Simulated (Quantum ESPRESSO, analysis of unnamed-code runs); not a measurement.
Entries from a set of simulations; values are calculated unless marked as measured.

N3V in C (Fd-3m): configuration coordinates (0/−1) (Quantum ESPRESSO). The cell holds 63 atoms: 60 C and 3 N. Its edges and angles: a = 7.142 Å, b = 7.142 Å, c = 7.142 Å, α = 90.0°, β = 90.0°, γ = 90.0°. It derives from C. Nearest the centre at fractional (0.500, 0.500, 0.500): C60 at 1.68 Å, N23 at 1.69 Å, N16 at 1.69 Å, N38 at 1.70 Å, C57 at 2.50 Å, C59 at 2.50 Å, C58 at 2.50 Å, C19 at 2.51 Å. The cell carries charge −1. The calculation used Quantum ESPRESSO plane-wave DFT, PBE, GBRV 1.5 PBE potentials; relaxation of all atoms of a defect supercell at fixed charge in a uniform background (and 2 further levels or steps) in Quantum ESPRESSO 7.5 and analysis of the unnamed code runs 0.2.0, with cutoff 612.256 eV, 136 bands, potential files C: c_pbe_v1.2.uspp.F.UPF, N: n_pbe_v1.2.uspp.F.UPF, valence C: 4.0, N: 5.0 e, potential kinds C: us, N: us in one of its runs. The ΔQ is 0.27 amu½ Å, the relaxation energy of charge 0 is 0.09 eV and the relaxation energy of charge minus 1 is 0.09 eV. The Huang–Rhys factor of charge minus 1 is 0.9. It took 10 runs, 5.3 min in all on 4 MPI ranks of Arm Neoverse V2, shared host (the runs of this entry). The change of charge moves the atoms by ΔQ = 0.27 amu½ Å, and the cell's lattice takes up 0.09 eV (charge 0) and 0.09 eV (charge −1). From the minimum of charge −1 to that of charge 0 the largest moves are 0.02 to 0.03 Å, by 4 C atoms, 1.7 to 2.5 Å from the defect's centre. The cell carries charge −1 in a uniform background. These are differences at fixed charge from uncorrected cell energies; ions beyond the cell can't answer, so in an ionic host they are too small. No level is placed here, since that needs the host's edges and a correction. Limits: one start from small random displacements, which can miss a deeper distorted minimum; one cell of 63 atoms at the zone centre, images 7.1 Å apart; that one point can miss the host's band edges, so a level near an edge may be bound by the sampling alone; PBE makes the gap too small and tends to spread out bound carriers.

[Hosts, paths, dates, database ids (printed as entryN), source tags and the programs' standing remarks are cut or masked in the printed files.]
